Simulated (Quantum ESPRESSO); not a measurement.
# Band extrema and thermoelectric coefficients of GaN (3C polytype, cell built by hand), part 3 of 5

Aim: where do the bands of GaN (3C polytype, cell built by hand) have their extrema, how heavy are electrons and holes, and what Seebeck coefficient follows?

Quantum ESPRESSO 7.5; DFT PBEsol, scalar-relativistic, plane waves, GBRV ultrasoft pseudopotentials.

So far, gap on the ground-state mesh (eV): step 2 (a first look on a coarse mesh) 1.67; step 3 (relaxing the structure) 1.73. The relaxed cell has a = 4.496 Å (conventional setting).

**4. Ground state**

The self-consistent density of the unstrained cell, on which its band runs build.

Input file scf.in:

```
&control
   calculation = 'scf'
   prefix = 'x'
   outdir = './tmp'
   pseudo_dir = './pseudo'
   tprnfor = .true.
   tstress = .true.
/
&system
   ibrav = 0
   nat = 2
   ntyp = 2
   ecutwfc = 45.0
   ecutrho = 270.0
   occupations = 'fixed'
   nbnd = 14
/
&electrons
   conv_thr = 1.0d-12
   mixing_beta = 0.7
   electron_maxstep = 100
/
ATOMIC_SPECIES
 Ga     69.7230  Ga.upf
 N      14.0070  N.upf
CELL_PARAMETERS angstrom
     0.000000000    2.247966656    2.247966656
     2.247966656    0.000000000    2.247966656
     2.247966656    2.247966656    0.000000000
ATOMIC_POSITIONS crystal
 Ga     0.000000000   0.000000000   0.000000000
 N      0.750000000   0.750000000   0.750000000
K_POINTS automatic
 10 10 10 0 0 0
```

Command:

```sh
> OMP_NUM_THREADS=1 mpirun -n 4 pw.x -nk 4 -in scf.in > scf.out
```

Log:

```text
[banner, memory and clock lines left out]
Program PWSCF v.7.5

     Message from routine setup:
     using ibrav=0 with symmetry is DISCOURAGED, use correct ibrav instead

     G-vector sticks info

     bravais-lattice index     =            0
     lattice parameter (alat)  =       6.0076  a.u.
     unit-cell volume          =     153.3191 (a.u.)^3
     number of atoms/cell      =            2
     number of atomic types    =            2
     number of electrons       =        24.00
     number of Kohn-Sham states=           14
     kinetic-energy cutoff     =      45.0000  Ry
     charge density cutoff     =     270.0000  Ry
     scf convergence threshold =      1.0E-12
     mixing beta               =       0.7000
     number of iterations used =            8  plain     mixing
     Exchange-correlation= SLA  PW   PSX  PSC
                           (   1   4  10   8   0   0   0)

     celldm(1)=   6.007638  celldm(2)=   0.000000  celldm(3)=   0.000000
     celldm(4)=   0.000000  celldm(5)=   0.000000  celldm(6)=   0.000000

     crystal axes: (cart. coord. in units of alat)
               a(1) = (   0.000000   0.707107   0.707107 )
               a(2) = (   0.707107   0.000000   0.707107 )
               a(3) = (   0.707107   0.707107   0.000000 )

     reciprocal axes: (cart. coord. in units 2 pi/alat)
               b(1) = ( -0.707107  0.707107  0.707107 )
               b(2) = (  0.707107 -0.707107  0.707107 )
               b(3) = (  0.707107  0.707107 -0.707107 )

     PseudoPot. # 1 for Ga read from file:
     ./pseudo/Ga.upf
     Pseudo is Ultrasoft + core correction, Zval = 19.0
     Using radial grid of  871 points,  6 beta functions with:
                l(1) =   0
                l(2) =   0
                l(3) =   1
                l(4) =   1
                l(5) =   2
                l(6) =   2
     Q(r) pseudized with  8 coefficients,  rinner =    1.250   1.250   1.250
                                                       1.250   1.250

     PseudoPot. # 2 for N  read from file:
     ./pseudo/N.upf
     Pseudo is Ultrasoft + core correction, Zval =  5.0
     Using radial grid of  729 points,  4 beta functions with:
                l(1) =   0
                l(2) =   0
                l(3) =   1
                l(4) =   1
     Q(r) pseudized with  8 coefficients,  rinner =    0.900   0.900   0.900

     atomic species   valence    mass     pseudopotential
     Ga               19.00    69.72300     Ga( 1.00)
     N                 5.00    14.00700     N ( 1.00)

     24 Sym. Ops. (no inversion) found

   Cartesian axes

     site n.     atom                  positions (alat units)
         1        Ga     tau(   1) = (   0.0000000   0.0000000   0.0000000  )
         2        N      tau(   2) = (   1.0606602   1.0606602   1.0606602  )

     number of k points=    47
                       cart. coord. in units 2pi/alat
        k(    1) = (   0.0000000   0.0000000   0.0000000), wk =   0.0020000
        k(    2) = (   0.0707107   0.0707107  -0.0707107), wk =   0.0160000
        k(    3) = (   0.1414214   0.1414214  -0.1414214), wk =   0.0160000
        k(    4) = (   0.2121320   0.2121320  -0.2121320), wk =   0.0160000
        k(    5) = (   0.2828427   0.2828427  -0.2828427), wk =   0.0160000
        k(    6) = (  -0.3535534  -0.3535534   0.3535534), wk =   0.0080000
        k(    7) = (   0.1414214  -0.0000000   0.0000000), wk =   0.0120000
        k(    8) = (   0.2121320   0.0707107  -0.0707107), wk =   0.0480000
        k(    9) = (   0.2828427   0.1414214  -0.1414214), wk =   0.0480000
        k(   10) = (   0.3535534   0.2121320  -0.2121320), wk =   0.0480000
        k(   11) = (  -0.2828427  -0.4242641   0.4242641), wk =   0.0480000
        k(   12) = (  -0.2121320  -0.3535534   0.3535534), wk =   0.0480000
        k(   13) = (  -0.1414214  -0.2828427   0.2828427), wk =   0.0480000
        k(   14) = (  -0.0707107  -0.2121320   0.2121320), wk =   0.0480000
        k(   15) = (   0.0000000  -0.1414214   0.1414214), wk =   0.0240000
        k(   16) = (   0.2828427  -0.0000000   0.0000000), wk =   0.0120000
[...]
k(   40) = (   0.0000000  -0.2828427   0.4242641), wk =   0.0480000
        k(   41) = (  -0.1414214  -0.5656854   0.7071068), wk =   0.0480000
        k(   42) = (  -0.0707107  -0.4949747   0.6363961), wk =   0.0960000
        k(   43) = (   0.0000000  -0.4242641   0.5656854), wk =   0.0480000
        k(   44) = (  -0.7071068   0.1414214   0.0000000), wk =   0.0240000
        k(   45) = (  -0.1414214  -0.4242641   0.7071068), wk =   0.0480000
        k(   46) = (  -0.0707107  -0.3535534   0.6363961), wk =   0.0480000
        k(   47) = (  -0.7071068   0.2828427   0.0000000), wk =   0.0240000

     Dense  grid:    11575 G-vectors     FFT dimensions: (  32,  32,  32)

     Smooth grid:     6231 G-vectors     FFT dimensions: (  25,  25,  25)

     Check: negative core charge=   -0.000001

     Initial potential from superposition of free atoms

     starting charge      23.0000, renormalised to      24.0000
     Starting wfcs are   16 randomized atomic wfcs

     per-process dynamical memory:    16.0 Mb

     Self-consistent Calculation

     iteration #  1     ecut=    45.00 Ry     beta= 0.70
     Davidson diagonalization with overlap
     ethr =  1.00E-02,  avg # of iterations =  2.3

     total energy              =    -432.04630905 Ry
     estimated scf accuracy    <       5.16179259 Ry

     iteration #  2     ecut=    45.00 Ry     beta= 0.70
     Davidson diagonalization with overlap
     ethr =  1.00E-02,  avg # of iterations =  3.0

     total energy              =    -434.45303219 Ry
     estimated scf accuracy    <       5.00994954 Ry

     iteration #  3     ecut=    45.00 Ry     beta= 0.70
     Davidson diagonalization with overlap
     ethr =  1.00E-02,  avg # of iterations =  2.0

     total energy              =    -435.17128896 Ry
     estimated scf accuracy    <       0.23395125 Ry

     iteration #  4     ecut=    45.00 Ry     beta= 0.70
     Davidson diagonalization with overlap
     ethr =  9.75E-04,  avg # of iterations =  2.0

     total energy              =    -435.15560742 Ry
     estimated scf accuracy    <       0.05473087 Ry

     iteration #  5     ecut=    45.00 Ry     beta= 0.70
     Davidson diagonalization with overlap
     ethr =  2.28E-04,  avg # of iterations =  2.0

     total energy              =    -435.16876009 Ry
     estimated scf accuracy    <       0.00038525 Ry

     iteration #  6     ecut=    45.00 Ry     beta= 0.70
     Davidson diagonalization with overlap
     ethr =  1.61E-06,  avg # of iterations =  4.5

[...]
iteration # 13     ecut=    45.00 Ry     beta= 0.70
     Davidson diagonalization with overlap
     ethr =  1.00E-13,  avg # of iterations =  2.0

     End of self-consistent calculation

          k = 0.0000 0.0000 0.0000 (   749 PWs)   bands (ev):

   -81.6780 -81.6780 -81.6780  -5.1755  -2.6021  -2.6021  -2.6021  -2.2676
    -2.2676  10.8169  10.8169  10.8169  12.5485  21.0746

          k = 0.0707 0.0707-0.0707 (   785 PWs)   bands (ev):

   -81.6793 -81.6788 -81.6788  -5.0605  -2.5880  -2.5880  -2.5651  -2.2690
    -2.2690   9.7113  10.7078  10.7078  13.4032  20.5667

          k = 0.1414 0.1414-0.1414 (   794 PWs)   bands (ev):

   -81.6800 -81.6791 -81.6791  -4.7688  -2.5552  -2.5552  -2.4068  -2.2680
    -2.2680   7.8818  10.4397  10.4397  14.4752  19.7808

          k = 0.2121 0.2121-0.2121 (   778 PWs)   bands (ev):

   -81.6798 -81.6790 -81.6790  -4.4548  -2.5260  -2.5260  -2.2542  -2.2542
    -2.0110   5.9808  10.1371  10.1371  15.1450  19.4147

          k = 0.2828 0.2828-0.2828 (   778 PWs)   bands (ev):

   -81.6802 -81.6791 -81.6791  -4.2648  -2.5133  -2.5133  -2.2311  -2.2311
    -1.3870   4.3679   9.9108   9.9108  15.3875  19.4282

          k =-0.3536-0.3536 0.3536 (   778 PWs)   bands (ev):

   -81.6802 -81.6792 -81.6792  -4.2095  -2.5110  -2.5110  -2.2195  -2.2195
    -1.0091   3.6541   9.8281   9.8281  15.4286  19.4803

          k = 0.1414-0.0000 0.0000 (   781 PWs)   bands (ev):

   -81.6792 -81.6787 -81.6787  -5.0226  -2.5754  -2.5754  -2.5691  -2.2785
    -2.2600   9.7214  10.4935  10.4935  13.6741  20.2276

          k = 0.2121 0.0707-0.0707 (   791 PWs)   bands (ev):

   -81.6796 -81.6793 -81.6790  -4.7911  -2.5550  -2.5415  -2.4603  -2.2773
    -2.2525   8.3801  10.1505  10.2672  14.5891  19.5456

          k = 0.2828 0.1414-0.1414 (   784 PWs)   bands (ev):

   -81.6796 -81.6793 -81.6792  -4.4888  -2.5283  -2.5079  -2.3208  -2.2396
    -2.0873   6.6161   9.8267   9.9287  15.4038  19.1668

          k = 0.3536 0.2121-0.2121 (   783 PWs)   bands (ev):

   -81.6800 -81.6793 -81.6793  -4.2722  -2.5131  -2.4914  -2.2815  -2.2227
    -1.5181   4.9390   9.5439   9.6346  15.8486  18.9875

          k =-0.2828-0.4243 0.4243 (   781 PWs)   bands (ev):

   -81.6800 -81.6794 -81.6794  -4.1859  -2.5094  -2.4890  -2.2489  -2.2185
    -0.9823   3.8812   9.2481   9.6286  16.0120  18.8562

          k =-0.2121-0.3536 0.3536 (   788 PWs)   bands (ev):

   -81.6803 -81.6796 -81.6794  -4.2029  -2.5085  -2.4928  -2.2379  -2.2378
    -1.1123   4.1206   9.1291   9.8064  16.0264  18.9175

          k =-0.1414-0.2828 0.2828 (   790 PWs)   bands (ev):

   -81.6801 -81.6794 -81.6794  -4.3315  -2.5122  -2.5059  -2.2681  -2.2533
    -1.7231   5.4608   9.2324  10.1137  15.8207  19.1624

          k =-0.0707-0.2121 0.2121 (   792 PWs)   bands (ev):

   -81.6799 -81.6793 -81.6792  -4.5898  -2.5358  -2.5300  -2.3127  -2.2842
    -2.1837   7.1862   9.5694  10.4512  15.2005  19.5007

          k = 0.0000-0.1414 0.1414 (   783 PWs)   bands (ev):

   -81.6795 -81.6788 -81.6787  -4.8866  -2.5711  -2.5607  -2.4931  -2.2802
    -2.2571   8.7640  10.1347  10.6878  14.2214  20.0286

          k = 0.2828-0.0000 0.0000 (   785 PWs)   bands (ev):

   -81.6797 -81.6790 -81.6790  -4.6427  -2.5023  -2.5023  -2.4590  -2.2506
    -2.2401   8.1531   9.7266   9.7266  15.0492  18.7312

          k = 0.3536 0.0707-0.0707 (   792 PWs)   bands (ev):

[...]
k = 0.4243 0.1414-0.1414 (   797 PWs)   bands (ev):

[...]
k =-0.2121-0.4950 0.4950 (   782 PWs)   bands (ev):

[...]
k =-0.1414-0.4243 0.4243 (   775 PWs)   bands (ev):

[...]
k =-0.0707-0.3536 0.3536 (   783 PWs)   bands (ev):

[...]
k = 0.0000-0.2828 0.2828 (   789 PWs)   bands (ev):

[...]
k = 0.4243 0.0000-0.0000 (   801 PWs)   bands (ev):

[...]
k = 0.4950 0.0707-0.0707 (   781 PWs)   bands (ev):

[...]
k =-0.1414-0.5657 0.5657 (   773 PWs)   bands (ev):

[...]
k =-0.0707-0.4950 0.4950 (   779 PWs)   bands (ev):

[...]
k =-0.0000-0.4243 0.4243 (   780 PWs)   bands (ev):

[...]
k = 0.5657-0.0000 0.0000 (   789 PWs)   bands (ev):

[...]
k =-0.0707-0.6364 0.6364 (   772 PWs)   bands (ev):

[...]
k = 0.0000-0.5657 0.5657 (   774 PWs)   bands (ev):

[...]
k =-0.7071 0.0000 0.0000 (   790 PWs)   bands (ev):

[...]
k = 0.2828 0.1414 0.0000 (   788 PWs)   bands (ev):

[...]
k = 0.3536 0.2121-0.0707 (   784 PWs)   bands (ev):

[...]
k =-0.2828-0.4243 0.5657 (   789 PWs)   bands (ev):

[...]
k =-0.2121-0.3536 0.4950 (   782 PWs)   bands (ev):

[...]
k = 0.4243 0.1414-0.0000 (   786 PWs)   bands (ev):

[...]
k =-0.2121-0.4950 0.6364 (   783 PWs)   bands (ev):

[...]
k =-0.1414-0.4243 0.5657 (   776 PWs)   bands (ev):

[...]
k =-0.0707-0.3536 0.4950 (   776 PWs)   bands (ev):

[...]
k = 0.0000-0.2828 0.4243 (   779 PWs)   bands (ev):

   -81.6800 -81.6794 -81.6793  -4.1693  -2.4874  -2.4420  -2.3175  -2.2479
[...]
k =-0.1414-0.5657 0.7071 (   775 PWs)   bands (ev):

   -81.6799 -81.6796 -81.6794  -4.0699  -2.4787  -2.3723  -2.3145  -2.2052
[...]
k =-0.0707-0.4950 0.6364 (   772 PWs)   bands (ev):

   -81.6797 -81.6796 -81.6794  -4.0371  -2.4744  -2.3806  -2.2969  -2.2210
[...]
k = 0.0000-0.4243 0.5657 (   773 PWs)   bands (ev):

   -81.6797 -81.6795 -81.6795  -4.0431  -2.4766  -2.3867  -2.2959  -2.2466
    -0.4011   4.9200   6.4611   8.3968  16.5732  18.7822

          k =-0.7071 0.1414 0.0000 (   766 PWs)   bands (ev):

   -81.6797 -81.6794 -81.6793  -4.0254  -2.4964  -2.3370  -2.2842  -2.2033
    -0.4707   4.7229   7.6810   7.7186  14.8888  17.9878

          k =-0.1414-0.4243 0.7071 (   770 PWs)   bands (ev):

   -81.6798 -81.6794 -81.6793  -4.0581  -2.4583  -2.4232  -2.2937  -2.2394
    -0.5907   5.0292   7.0078   8.1383  16.8389  18.7628

          k =-0.0707-0.3536 0.6364 (   774 PWs)   bands (ev):

   -81.6798 -81.6796 -81.6795  -4.0372  -2.4625  -2.4125  -2.2763  -2.2524
    -0.3661   4.9309   6.7550   7.8328  17.0446  18.8983

          k =-0.7071 0.2828 0.0000 (   772 PWs)   bands (ev):

   -81.6798 -81.6796 -81.6794  -4.0241  -2.4574  -2.4099  -2.2725  -2.2406
    -0.3027   4.9789   7.1473   7.1646  16.5516  19.0324

     highest occupied, lowest unoccupied level (ev):    10.8169   12.5485

!    total energy              =    -435.16895553 Ry
     estimated scf accuracy    <          1.6E-14 Ry

     The total energy is the sum of the following terms:
     one-electron contribution =    -336.21303437 Ry
     hartree contribution      =     180.75554404 Ry
     xc contribution           =     -53.47489505 Ry
     ewald contribution        =    -226.23657016 Ry

     convergence has been achieved in  13 iterations

     Forces acting on atoms (cartesian axes, Ry/au):

     atom    1 type  1   force =    -0.00000000    0.00000000   -0.00000000
     atom    2 type  2   force =     0.00000000    0.00000000    0.00000000

     Total force =     0.000000     Total SCF correction =     0.000000

     Computing stress (Cartesian axis) and pressure

          total   stress  (Ry/bohr**3)                   (kbar)     P=       -0.23
  -0.00000153  -0.00000000  -0.00000000           -0.23       -0.00       -0.00
   0.00000000  -0.00000153  -0.00000000            0.00       -0.23       -0.00
  -0.00000000   0.00000000  -0.00000153           -0.00        0.00       -0.23

     XML data file, charge density, pseudopotentials, collected wavefunctions
```

Elapsed: 3.1 s, on 4 MPI ranks of Arm Neoverse V2, shared host; peak memory 0.08 GiB.

At this level the gap is 1.73 eV on the k-mesh of the self-consistent run, which can miss the band edges.

(Continued in part 4 of 5.)

[Launcher and loader lines and one remark on files are left out of these logs.]

[Logs are printed without paths, hosts, clocks, repeated set-up lines and the standing remarks that a program may print on its own settings, such as how far it seeks lower states.]

[Hosts, paths, dates, database ids (printed as entryN), source tags and the programs' standing remarks are cut or masked in the printed files.]
